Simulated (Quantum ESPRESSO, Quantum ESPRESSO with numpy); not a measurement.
# InP: band edges, effective masses and transport, part 2 of 2

Wanted: the gap, valleys, effective masses and constant-relaxation-time transport of InP.

Quantum ESPRESSO 7.5; DFT PBEsol, scalar-relativistic, plane waves, GBRV ultrasoft pseudopotentials.

So far. Step 6 (Bands along a path): On this path the gap is direct, 0.60 eV, with the valence top at Γ and the conduction bottom at Γ. Step 7 (Effective masses): The refined gap is 0.597 eV, within a few meV of the value on the ground-state mesh. The valence top is threefold here, which spin–orbit coupling would split.

**8. Boltzmann transport at constant relaxation time**

The bands are interpolated by star functions and summed on a fine mesh. With rigid bands and one relaxation time τ, the Seebeck coefficient is free of τ and the conductivities scale with it.

This step: DFT PBEsol, scalar-relativistic, plane waves, GBRV ultrasoft pseudopotentials (Quantum ESPRESSO with numpy post-processing).

This step gave:

| Quantity | Value |
| --- | --- |
| hole density-of-states mass at 300 K | 1.32 m_e, all valleys |
| electron density-of-states mass at 300 K | 0.0639 m_e, all valleys; rough where light |
| gap used | 0.5971 eV |

Rigid bands, constant relaxation time; rows that the mesh does not resolve are left out; x, y and z agree. Transport, by row, the first 40 of 42 rows:

```
T (K)  doping (cm^-3, + holes)  mu - E_VBM (eV)  S x (uV/K)  sigma/tau x (1/(Ω m s))  kappa_e/tau x (W/(m K s))  S² sigma/tau x (W/(m K² s))  R_H, B along z (cm³/C)  Lorenz number (1e-8 V²/K²)  conductivity mass (m_e)  minority/majority carriers  mean S with tau ~ 1/DOS (uV/K)
  300                 -1.00e21            1.654         -37                  1.00e20                    7.46e14                      1.37e11                -0.00494                        2.48                    0.281                    6.30e-30                             6.1
  300                 -3.00e20            1.469         -51                  3.38e19                    2.60e14                      8.79e10                 -0.0176                        2.56                     0.25                    2.70e-26                            16.5
  300                 -1.00e20            1.269       -16.7                  1.43e19                    1.06e14                       3.96e9                 -0.0592                        2.48                    0.197                    1.80e-22                            11.9
  300                 -3.00e19           0.9967       -26.4                  6.82e18                    4.98e13                       4.76e9                  -0.208                        2.44                    0.124                    2.30e-17                            -2.4
  300                  1.00e17           0.1535       752.6                  5.93e15                    3.41e10                       3.36e9                      78                        1.92                    0.475                     1.40e-7                           688.2
  300                  1.00e18           0.0938       554.3                  5.93e16                    3.41e11                      1.82e10                    7.79                        1.92                    0.475                     1.40e-9                           490.5
  300                  3.00e18           0.0649       460.1                  1.78e17                    1.02e12                      3.77e10                    2.59                        1.92                    0.474                    1.60e-10                           396.8
  300                  1.00e19           0.0323       357.6                  5.98e17                    3.42e12                      7.65e10                   0.766                        1.91                    0.471                    1.30e-11                           296.7
  300                  3.00e19         -2.00e-4       266.3                  1.82e18                    1.03e13                      1.29e11                   0.247                        1.88                    0.464                    1.20e-12                           212.1
  300                  1.00e20          -0.0445       170.3                  6.28e18                    3.52e13                      1.82e11                  0.0687                        1.87                    0.449                    6.80e-14                           134.3
  300                  3.00e20          -0.1076          91                  1.91e19                    1.18e14                      1.58e11                  0.0209                        2.06                    0.443                    2.00e-15                            67.3
  300                  1.00e21          -0.2428        42.2                  5.77e19                    4.12e14                      1.02e11                 0.00575                        2.38                    0.489                    3.10e-18                            22.7
  600                 -1.00e21            1.637       -72.3                  9.78e19                    1.43e15                      5.10e11                -0.00495                        2.44                    0.288                    2.10e-15                             1.8
  600                 -3.00e20            1.446       -89.9                  3.35e19                    5.87e14                      2.71e11                 -0.0177                        2.92                    0.252                    2.80e-13                            46.7
  600                 -1.00e20            1.249       -47.7                  1.42e19                    2.57e14                      3.24e10                 -0.0602                        3.01                    0.198                    3.80e-11                            21.7
  600                 -3.00e19           0.9846       -51.8                  6.65e18                    9.37e13                      1.78e10                  -0.211                        2.35                    0.127                     2.10e-8                              -4
  600                 -1.00e19           0.8068       -88.8                  2.93e18                    3.78e13                      2.31e10                  -0.637                        2.15                   0.0962                     2.00e-6                           -41.6
  600                 -1.00e18           0.5988      -237.5                  3.62e17                    4.13e12                      2.04e10                   -6.36                         1.9                   0.0778                      0.0011                          -192.6
  600                 -1.00e17           0.4742      -393.7                  4.25e16                    1.38e12                       6.60e9                   -54.6                         5.4                        -                        0.11                          -373.2
  600                  1.00e17           0.3599       243.7                  1.16e16                    3.56e12                       6.90e8                   -62.1                        51.1                        -                        0.11                            -538
  600                  1.00e18           0.2468       623.1                  6.20e16                    1.29e12                      2.41e10                    6.19                        3.47                    0.455                      0.0014                            38.6
  600                  3.00e18           0.1898       539.5                  1.84e17                    2.14e12                      5.37e10                    2.19                        1.93                    0.459                     1.60e-4                           398.5
  600                  1.00e19           0.1266       437.2                  6.14e17                    6.48e12                      1.17e11                   0.661                        1.76                    0.459                     1.40e-5                           381.7
  600                  3.00e19            0.067       343.4                  1.85e18                    1.94e13                      2.18e11                   0.219                        1.75                    0.458                     1.50e-6                           297.4
  600                  1.00e20          -0.0047       242.1                  6.16e18                    6.63e13                      3.61e11                  0.0641                        1.79                    0.457                     1.10e-7                           200.9
  600                  3.00e20          -0.0878       155.3                  1.83e19                    2.12e14                      4.42e11                  0.0205                        1.93                    0.462                     7.30e-9                           118.6
  600                  1.00e21          -0.2333        82.8                  5.70e19                    7.56e14                      3.91e11                 0.00563                        2.21                    0.495                    1.30e-10                            50.5
  900                 -3.00e20            1.409      -123.1                  3.30e19                    9.42e14                      5.00e11                 -0.0181                        3.17                    0.256                     9.90e-9                            52.8
  900                 -1.00e20             1.21       -88.5                  1.41e19                    4.56e14                      1.10e11                 -0.0617                        3.59                      0.2                     3.80e-7                            24.6
  900                 -3.00e19           0.9613       -84.3                  6.32e18                    1.46e14                      4.49e10                  -0.217                        2.57                    0.134                     3.20e-5                           -15.9
  900                 -1.00e19           0.7794      -129.7                  2.71e18                    5.31e13                      4.55e10                  -0.654                        2.18                    0.104                     9.90e-4                           -68.4
  900                 -3.00e18           0.6383      -203.2                  9.45e17                    2.08e13                      3.90e10                   -2.12                        2.44                   0.0913                        0.02                          -150.9
  900                 -1.00e18           0.5494      -248.6                  3.93e17                    1.90e13                      2.43e10                   -5.14                        5.36                        -                        0.16                          -226.4
  900                 -1.00e17           0.4834      -201.1                  2.05e17                    2.88e13                       8.29e9                   -8.76                        15.6                        -                        0.82                          -289.3
  900                  1.00e17           0.4674        -160                  1.80e17                    3.22e13                       4.61e9                   -9.28                        19.9                        -                        0.82                          -304.7
  900                  1.00e18           0.4062       134.5                  1.42e17                    4.04e13                       2.56e9                   -6.03                        31.7                        -                        0.17                          -358.8
  900                  3.00e18           0.3335         446                  2.12e17                    2.92e13                      4.22e10                    0.21                        15.3                    0.409                       0.027                          -371.8
  900                  1.00e19           0.2413       471.2                  6.09e17                    1.87e13                      1.35e11                   0.552                        3.41                    0.464                      0.0026                             -70
  900                  3.00e19           0.1541       390.7                  1.80e18                    3.18e13                      2.75e11                   0.203                        1.96                     0.47                     2.80e-4                           246.6
  900                  1.00e20           0.0531       290.4                  5.97e18                    9.81e13                      5.03e11                  0.0609                        1.83                    0.472                     2.30e-5                           235.7
```

Mean of the diagonal. Table of Seebeck coefficient by p-type doping:

```
p-type doping (cm^-3)  300 K (μV/K)  600 K (μV/K)  900 K (μV/K)
               1.0e17           753           244          -160
               1.0e18           554           623           134
               3.0e18           460           540           446
               1.0e19           358           437           471
               3.0e19           266           343           391
               1.0e20           170           242           290
               3.0e20            91           155           201
               1.0e21          42.2          82.8           118
```

Table of density of states by energy, zero at the valence-band maximum; read off at these points:

energy (eV), density of states (states/eV/cell) and a bar:
```
    -1.50       1.60 ############################
    -1.44       1.63 #############################
    -1.40       1.52 ###########################
    -1.34       1.70 ##############################
    -1.30       1.61 #############################
    -1.20       1.56 ############################
    -1.10       1.43 #########################
    -1.00       1.52 ###########################
    -0.90       1.12 ####################
    -0.80       0.91 ################
    -0.70       0.78 ##############
    -0.60       0.67 ############
    -0.50       0.57 ##########
    -0.40       0.45 ########
    -0.30       0.40 #######
    -0.20       0.29 #####
    -0.10       0.19 ###
     0.00       0.02 
     0.10       0.00 
     0.20       0.00 
     0.30       0.00 
     0.40       0.00 
     0.50       0.00 
     0.60       0.00 
     0.70       0.00 
     0.80       0.00 
     0.90       0.00 
     1.00       0.01 
     1.10       0.01 
     1.20       0.02 
     1.30       0.02 
     1.40       0.05 #
     1.50       0.13 ##
     1.60       0.21 ####
     1.70       0.41 #######
     1.80       0.58 ##########
     1.90       0.60 ###########
     2.00       0.83 ###############
```

The hot, lightly doped rows show conduction by both carriers. Its onset is set by the gap, which a semilocal level does not get right.

Settings: bands on 18×18×18 points, 1247 star functions (5 a point), sums on 108×108×108; no shift of the gap.

The thermal density-of-states mass of electrons, 0.064 mₑ, differs from 0.048 mₑ from the curvature and the valley count: the sum on the mesh is rough for so light a band.

**9. Summary of results**

```yaml
gap: 0.597 eV, direct
valence_band_maximum: Γ
conduction_band_minimum: Γ
electron_masses_m: 0.0476, 0.0476, 0.0476
hole_masses_along_100_from_the_top_branch_down_m: 0.422, 0.422, 0.0474
hole_masses_along_111_from_the_top_branch_down_m: 0.951, 0.951, 0.0422
seebeck_coefficient_at_300_k_p_type_1e19_cm_minus3_x_y_z: 358, 358, 358 µV/K
```

**Reading.** InP has a direct gap of 0.60 eV at this level, from Γ to Γ, with conductivity masses of 0.048 mₑ (from the curvature) for electrons and 0.47 mₑ (thermal average) for holes. The conduction valley is nearly isotropic. It turns non-parabolic quickly (1.7 per eV), so the mass rises with filling. The valence top is 3-fold degenerate, so holes have several branches whose masses depend on direction. Spin–orbit coupling, left out here, would split a branch off, which lowers the hole density of states and the p-type Seebeck coefficient. At 1e20 cm⁻³ and 300 K the power factor over τ is larger for holes, by a factor of 46; equal relaxation times are assumed, which favours heavy bands. At low doping and high temperature, carriers excited across this gap cut the Seebeck coefficient and raise the Lorenz number. In a two-band k·p picture mₑ/m* = 1 + E_P/E_g, which gives a Kane energy of 12 eV: the mass scales with the gap, so a level that opens the gap makes the electrons heavier. Between 1e17 and 1e18 cm⁻³ the Seebeck coefficient of holes falls by 198 µV/K, the (k/e) ln 10 = 198 µV/K a decade of a non-degenerate gas. The Lorenz number goes from 1.92 there (1.86 for one parabolic band at constant τ) to 2.38 at 1e21 cm⁻³, near the degenerate limit of 2.44, in 1e-8 V²/K². Semilocal functionals usually give gaps that are too small, and light masses that are too light along with them. Spin–orbit coupling is left out, which can shift and split bands of the heavier elements.

Wall times in the study that this comes from, which may hold more runs than are used here (Quantum ESPRESSO's pw.x, PBEsol, InP, 2 atoms, cutoff 40 Ry), all on 4 MPI ranks of Intel Xeon Platinum 8488C (Sapphire Rapids), shared host:

| run | k-mesh | dense mesh | runs | wall time |
| --- | --- | --- | --- | --- |
| SCF | 6×6×6 | – | 1 | 3.1 s |
| cell relaxation | 10×10×10 | – | 1 | 18 s |
| SCF | 10×10×10 | – | 1 | 5.5 s |
| states at fixed density | 18×18×18 | 18×18×18 | 1 | 14 s |
| bands at fixed density | – | – | 2 | 4.9 to 11 s each |

Each time is that of one step. Some steps read the files of earlier runs, which need not all be listed here.

[Launcher and loader lines and one remark on files are left out of these logs.]

[Logs are printed without paths, hosts, clocks, repeated set-up lines and the standing remarks that a program may print on its own settings, such as how far it seeks lower states.]

[Hosts, paths, dates, database ids (printed as entryN), source tags and the programs' standing remarks are cut or masked in the printed files.]
